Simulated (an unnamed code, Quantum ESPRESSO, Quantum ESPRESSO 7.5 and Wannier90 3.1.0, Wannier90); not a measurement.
# straight Ca chain, spacing 3.90 Å: Wannier functions and conductance

Wanted: localised orbitals and the quantum conductance of this wire: straight Ca chain, spacing 3.90 Å.

Main program and level: Quantum ESPRESSO 7.5 and Wannier90 3.1.0; plane-wave DFT, PBE, GBRV ultrasoft pseudopotentials (cross-check by the unnamed code with PAW datasets).

## (1) The structure

The cell holds 1 atom: 1 Ca. Cell: a = 8.000 Å, b = 8.000 Å, c = 3.900 Å, α = 90.0°, β = 90.0°, γ = 90.0°. Vacuum lies along a and b. The structure's axis is c.

## (2) SCF with pw.x

scf.in reads:

```
&control
  prefix = 'scf'
  outdir = './out'
  pseudo_dir = './pseudo'
  calculation = 'scf'
  tprnfor = .true.
/
&system
  ibrav = 0
  nat = 1
  ntyp = 1
  ecutwfc = 34
  ecutrho = 170
  occupations = 'smearing'
  smearing = 'mv'
  degauss = 0.005
/
&electrons
  conv_thr = 1e-07
  mixing_beta = 0.4
  electron_maxstep = 120
  mixing_mode = 'local-TF'
/
ATOMIC_SPECIES
  Ca  40.0780  ca_pbe_v1.uspp.F.UPF
CELL_PARAMETERS angstrom
  8.00000000000000 0.00000000000000 0.00000000000000
  0.00000000000000 8.00000000000000 0.00000000000000
  0.00000000000000 0.00000000000000 3.90000000000000
ATOMIC_POSITIONS crystal
  Ca  0.000000000000 0.000000000000 0.000000000000
K_POINTS automatic
  1 1 20 0 0 0
```

Command:

```sh
OMP_NUM_THREADS=1 mpirun -n 2 pw.x -nk 1 -in scf.in > scf.out
```

The program printed:

```text
Program PWSCF v.7.5 starts
[citation notice left out]

     Parallel version (MPI & OpenMP), running on       2 processor cores
     Number of MPI processes:                 2
     Threads/MPI process:                     1

     MPI processes distributed on     1 nodes
[...]
Current dimensions of program PWSCF are:
     Max number of different atomic species (ntypx) = 10
     Max number of k-points (npk) =  40000
     Max angular momentum in pseudopotentials (lmaxx) =  4
     Message from routine setup:
     using ibrav=0 with symmetry is DISCOURAGED, use correct ibrav instead

     R & G space division:  proc/nbgrp/npool/nimage =       2
     Subspace diagonalization in iterative solution of the eigenvalue problem:
     a serial algorithm will be used

     Parallelization info
     --------------------
     sticks:   dense  smooth     PW     G-vecs:    dense   smooth      PW
     Min        1546    1234    358                31513    22555    3497
     Max        1547    1235    359                31514    22556    3498
     Sum        3093    2469    717                63027    45111    6995

     Using Slab Decomposition

     bravais-lattice index     =            0
     lattice parameter (alat)  =      15.1178  a.u.
     unit-cell volume          =    1684.3843 (a.u.)^3
     number of atoms/cell      =            1
     number of atomic types    =            1
     number of electrons       =        10.00
     number of Kohn-Sham states=            9
     kinetic-energy cutoff     =      34.0000  Ry
     charge density cutoff     =     170.0000  Ry
     scf convergence threshold =      1.0E-07
     mixing beta               =       0.4000
     number of iterations used =            8  local-TF  mixing
     Exchange-correlation= SLA  PW   PBE  PBE
                           (   1   4   3   4   0   0   0)

     celldm(1)=  15.117809  celldm(2)=   0.000000  celldm(3)=   0.000000
     celldm(4)=   0.000000  celldm(5)=   0.000000  celldm(6)=   0.000000

     crystal axes: (cart. coord. in units of alat)
               a(1) = (   1.000000   0.000000   0.000000 )
               a(2) = (   0.000000   1.000000   0.000000 )
               a(3) = (   0.000000   0.000000   0.487500 )

     reciprocal axes: (cart. coord. in units 2 pi/alat)
               b(1) = (  1.000000  0.000000  0.000000 )
               b(2) = (  0.000000  1.000000  0.000000 )
               b(3) = (  0.000000  0.000000  2.051282 )

     PseudoPot. # 1 for Ca read from file:
     ./pseudo/ca_pbe_v1.uspp.F.UPF
     Pseudo is Ultrasoft + core correction, Zval = 10.0
     Generated by new atomic code, or converted to UPF format
     Using radial grid of  845 points,  6 beta functions with:
                l(1) =   0
                l(2) =   0
                l(3) =   1
                l(4) =   1
                l(5) =   2
                l(6) =   2
     Q(r) pseudized with  8 coefficients,  rinner =    1.500   1.500   1.500
                                                       1.500   1.500

     atomic species   valence    mass     pseudopotential
     Ca               10.00    40.07800     Ca( 1.00)

     16 Sym. Ops., with inversion, found

   Cartesian axes

     site n.     atom                  positions (alat units)
         1        Ca     tau(   1) = (   0.0000000   0.0000000   0.0000000  )

     number of k points=    11  Marzari-Vanderbilt smearing, width (Ry)=  0.0050
                       cart. coord. in units 2pi/alat
        k(    1) = (   0.0000000   0.0000000   0.0000000), wk =   0.1000000
        k(    2) = (   0.0000000   0.0000000   0.1025641), wk =   0.2000000
        k(    3) = (   0.0000000   0.0000000   0.2051282), wk =   0.2000000
        k(    4) = (   0.0000000   0.0000000   0.3076923), wk =   0.2000000
        k(    5) = (   0.0000000   0.0000000   0.4102564), wk =   0.2000000
        k(    6) = (   0.0000000   0.0000000   0.5128205), wk =   0.2000000
        k(    7) = (   0.0000000   0.0000000   0.6153846), wk =   0.2000000
        k(    8) = (   0.0000000   0.0000000   0.7179487), wk =   0.2000000
        k(    9) = (   0.0000000   0.0000000   0.8205128), wk =   0.2000000
        k(   10) = (   0.0000000   0.0000000   0.9230769), wk =   0.2000000
        k(   11) = (   0.0000000   0.0000000  -1.0256410), wk =   0.1000000

     Dense  grid:    63027 G-vectors     FFT dimensions: (  64,  64,  32)

     Smooth grid:    45111 G-vectors     FFT dimensions: (  60,  60,  27)

     Estimated max dynamical RAM per process >     114.17 MB

     Estimated total dynamical RAM >     228.34 MB

     Initial potential from superposition of free atoms

     starting charge       9.9945, renormalised to      10.0000

     negative rho (up, down):  1.740E-05 0.000E+00
     Starting wfcs are   10 randomized atomic wfcs

     total cpu time spent up to now is        0.7 secs

     per-process dynamical memory:    24.5 Mb

     Self-consistent Calculation

     iteration #  1     ecut=    34.00 Ry     beta= 0.40
     Davidson diagonalization with overlap
     ethr =  1.00E-02,  avg # of iterations =  1.4

     Threshold (ethr) on eigenvalues was too large:
     Diagonalizing with lowered threshold

     Davidson diagonalization with overlap
     ethr =  8.71E-05,  avg # of iterations =  4.9

     total cpu time spent up to now is        2.7 secs

     total energy              =     -74.81891371 Ry
     estimated scf accuracy    <       0.01926424 Ry

     iteration #  2     ecut=    34.00 Ry     beta= 0.40
[...]
Minimization algorithm failed to find Fermi energy: reverting to bisection
     Possible cause: smearing is larger than the electronic band-gap.

[...]
total energy              =     -74.81653770 Ry
     estimated scf accuracy    <       0.01029456 Ry

     iteration #  3     ecut=    34.00 Ry     beta= 0.40
[...]
total energy              =     -74.81776003 Ry
     estimated scf accuracy    <       0.00026124 Ry

     iteration #  4     ecut=    34.00 Ry     beta= 0.40
[...]
total energy              =     -74.81778292 Ry
     estimated scf accuracy    <       0.00020050 Ry

     iteration #  5     ecut=    34.00 Ry     beta= 0.40
[...]
total energy              =     -74.81781595 Ry
     estimated scf accuracy    <       0.00000911 Ry

     iteration #  6     ecut=    34.00 Ry     beta= 0.40
[...]
total energy              =     -74.81781652 Ry
     estimated scf accuracy    <       0.00000782 Ry

     iteration #  7     ecut=    34.00 Ry     beta= 0.40
[...]
total energy              =     -74.81781854 Ry
     estimated scf accuracy    <       0.00000042 Ry

     iteration #  8     ecut=    34.00 Ry     beta= 0.40
[...]
total energy              =     -74.81781868 Ry
     estimated scf accuracy    <       0.00000031 Ry

     iteration #  9     ecut=    34.00 Ry     beta= 0.40
[...]
End of self-consistent calculation

          k = 0.0000 0.0000 0.0000 (  5617 PWs)   bands (ev):

   -45.0608 -26.0483 -26.0483 -25.8544  -3.2892  -0.7150  -0.3899  -0.2327
     0.6986

          k = 0.0000 0.0000 0.1026 (  5621 PWs)   bands (ev):

   -45.0607 -26.0481 -26.0481 -25.8561  -3.2580  -0.6962  -0.3793  -0.2248
    -0.1991

          k = 0.0000 0.0000 0.2051 (  5621 PWs)   bands (ev):

   -45.0604 -26.0477 -26.0477 -25.8608  -3.1649  -0.6414  -0.3484  -0.2408
    -0.2018

          k = 0.0000 0.0000 0.3077 (  5609 PWs)   bands (ev):

   -45.0599 -26.0470 -26.0470 -25.8682  -3.0118  -0.5552  -0.3030  -0.2997
    -0.1654

          k = 0.0000 0.0000 0.4103 (  5618 PWs)   bands (ev):

   -45.0593 -26.0461 -26.0461 -25.8774  -2.8018  -0.4467  -0.3779  -0.3765
    -0.2370

          k = 0.0000 0.0000 0.5128 (  5626 PWs)   bands (ev):

   -45.0587 -26.0452 -26.0452 -25.8877  -2.5392  -0.4571  -0.4571  -0.3317
    -0.1660

[...]
the Fermi energy is    -0.7561 ev

!    total energy              =     -74.81781871 Ry
     estimated scf accuracy    <       0.00000008 Ry
     smearing contrib. (-TS)   =      -0.00027654 Ry
     internal energy E=F+TS    =     -74.81754217 Ry

     The total energy is F=E-TS. E is the sum of the following terms:
     one-electron contribution =     -82.87458279 Ry
     hartree contribution      =      38.85004855 Ry
     xc contribution           =     -11.58000982 Ry
     ewald contribution        =     -19.21299810 Ry

     convergence has been achieved in   9 iterations

     Forces acting on atoms (cartesian axes, Ry/au):

     atom    1 type  1   force =     0.00000000    0.00000000    0.00000000

     Total force =     0.000000     Total SCF correction =     0.000000

[...]
=------------------------------------------------------------------------------=
   JOB DONE.
=------------------------------------------------------------------------------=
```

Wall time 12 s (2 MPI ranks of Arm Neoverse N1, shared host); peak memory 0.15 GiB.

Read from the output:

* free energy: -1017.9483 eV
* Fermi energy: -0.7561 eV

The program's own clock; routines nest. Time by routine:

```
  routine  wall time (s)  calls
    PWSCF          11.37      1
electrons           10.4      1
  c_bands           4.95     10
  cegterg            4.7    110
     fftw           4.35   5956
    h_psi            4.2    434
 vloc_psi           3.94    434
 sum_band           2.73     10
     newd           1.64     10
  mix_rho           0.95     10
 init_run            0.6      1
     ffts           0.54    504
 v_of_rho            0.3     10
   forces           0.24      1
```

The run needed 9 iterations to bring the estimated error under 1e-07 Ry.

## (3) Full uniform mesh without symmetry

Wannier90 needs the states on a whole uniform mesh, listed point by point, without symmetry.

nscf.in reads:

```
&control
  prefix = 'nscf'
  outdir = './out'
  pseudo_dir = './pseudo'
  calculation = 'nscf'
/
&system
  ibrav = 0
  nat = 1
  ntyp = 1
  ecutwfc = 34
  ecutrho = 170
  occupations = 'smearing'
  smearing = 'mv'
  degauss = 0.005
  nosym = .true.
  noinv = .true.
  nbnd = 20
/
&electrons
  conv_thr = 1e-09
  mixing_beta = 0.4
  electron_maxstep = 120
  mixing_mode = 'local-TF'
  diago_full_acc = .true.
/
ATOMIC_SPECIES
  Ca  40.0780  ca_pbe_v1.uspp.F.UPF
CELL_PARAMETERS angstrom
  8.00000000000000 0.00000000000000 0.00000000000000
  0.00000000000000 8.00000000000000 0.00000000000000
  0.00000000000000 0.00000000000000 3.90000000000000
ATOMIC_POSITIONS crystal
  Ca  0.000000000000 0.000000000000 0.000000000000
K_POINTS crystal
10
  0.0000000000 0.0000000000 0.0000000000 0.1
  0.0000000000 0.0000000000 0.1000000000 0.1
  0.0000000000 0.0000000000 0.2000000000 0.1
  0.0000000000 0.0000000000 0.3000000000 0.1
  0.0000000000 0.0000000000 0.4000000000 0.1
  0.0000000000 0.0000000000 0.5000000000 0.1
  0.0000000000 0.0000000000 0.6000000000 0.1
  0.0000000000 0.0000000000 0.7000000000 0.1
  0.0000000000 0.0000000000 0.8000000000 0.1
  0.0000000000 0.0000000000 0.9000000000 0.1
```

Command:

```sh
cp -r out/scf.save out/nscf.save
cp out/scf.xml out/nscf.xml
OMP_NUM_THREADS=1 mpirun -n 2 pw.x -nk 1 -in nscf.in > nscf.out
```

The program printed:

```text
[banner, memory and clock lines left out]
Program PWSCF v.7.5 starts
[citation notice left out]

[...]
bravais-lattice index     =            0
     lattice parameter (alat)  =      15.1178  a.u.
     unit-cell volume          =    1684.3843 (a.u.)^3
     number of atoms/cell      =            1
     number of atomic types    =            1
     number of electrons       =        10.00
     number of Kohn-Sham states=           20
     kinetic-energy cutoff     =      34.0000  Ry
     charge density cutoff     =     170.0000  Ry
     Exchange-correlation= SLA  PW   PBE  PBE
                           (   1   4   3   4   0   0   0)

[...]
PseudoPot. # 1 for Ca read from file:
     ./pseudo/ca_pbe_v1.uspp.F.UPF
     Pseudo is Ultrasoft + core correction, Zval = 10.0
     Generated by new atomic code, or converted to UPF format
     Using radial grid of  845 points,  6 beta functions with:
                l(1) =   0
                l(2) =   0
                l(3) =   1
                l(4) =   1
                l(5) =   2
                l(6) =   2
     Q(r) pseudized with  8 coefficients,  rinner =    1.500   1.500   1.500
                                                       1.500   1.500

     atomic species   valence    mass     pseudopotential
     Ca               10.00    40.07800     Ca( 1.00)

     No symmetry found

[...]
number of k points=    10  Marzari-Vanderbilt smearing, width (Ry)=  0.0050
[...]
Dense  grid:    63027 G-vectors     FFT dimensions: (  64,  64,  32)

     Smooth grid:    45111 G-vectors     FFT dimensions: (  60,  60,  27)

     The potential is recalculated from file :
     ./out/nscf.save/charge-density

     Starting wfcs are   10 randomized atomic wfcs +   10 random wfcs

     Band Structure Calculation
     Davidson diagonalization with overlap

     ethr =  1.00E-11,  avg # of iterations = 45.7

     End of band structure calculation

          k = 0.0000 0.0000 0.0000 (  5617 PWs)   bands (ev):

   -45.0636 -26.0508 -26.0508 -25.8575  -3.2906  -0.7170  -0.3914  -0.2344
    -0.1856  -0.1856   0.6962   0.6962   1.4401   2.1603   3.5913   3.5913
     4.0243   4.2985   6.9030   7.3544

          k = 0.0000 0.0000 0.2051 (  5621 PWs)   bands (ev):

   -45.0632 -26.0502 -26.0502 -25.8639  -3.1663  -0.6434  -0.3500  -0.2419
    -0.2419  -0.2035   0.7822   0.7822   1.5092   2.2247   3.7036   3.7036
     4.0843   4.3852   5.8503   7.4858

[...]
the Fermi energy is    -0.7571 ev
     (compare with:    -0.7561 eV, computed in scf)

[...]
```

It took 12 s on 2 MPI ranks; peak memory 0.13 GiB.

Read from the output:

| Quantity | Value |
| --- | --- |
| Fermi energy | -0.7571 eV |

The program's own clock; routines nest. Time by routine:

```
     routine  wall time (s)  calls
       PWSCF           11.8      1
   electrons          11.31      1
     c_bands           11.3      1
     cegterg          10.89     27
       h_psi           8.41    494
    vloc_psi           7.96    494
        fftw           7.38   9904
    init_run           0.35      1
     cdiaghg           0.25    467
h_psi:calbec           0.21    494
      calbec           0.21    494
       s_psi            0.2    494
  add_vuspsi            0.2    494
        newd           0.17      1
```

(Continued in part 2 of 5.)

[Logs are printed without paths, hosts, clocks, repeated set-up lines and the standing remarks that a program may print on its own settings, such as how far it seeks lower states.]

[Hosts, paths, dates, database ids (printed as entryN), source tags and the programs' standing remarks are cut or masked in the printed files.]

[Maps of the electrostatic potential energy from the unnamed code leave out the sawtooth potential of an applied field or a dipole correction, so their vacuum need not be flat; planar profiles and work functions include it.]
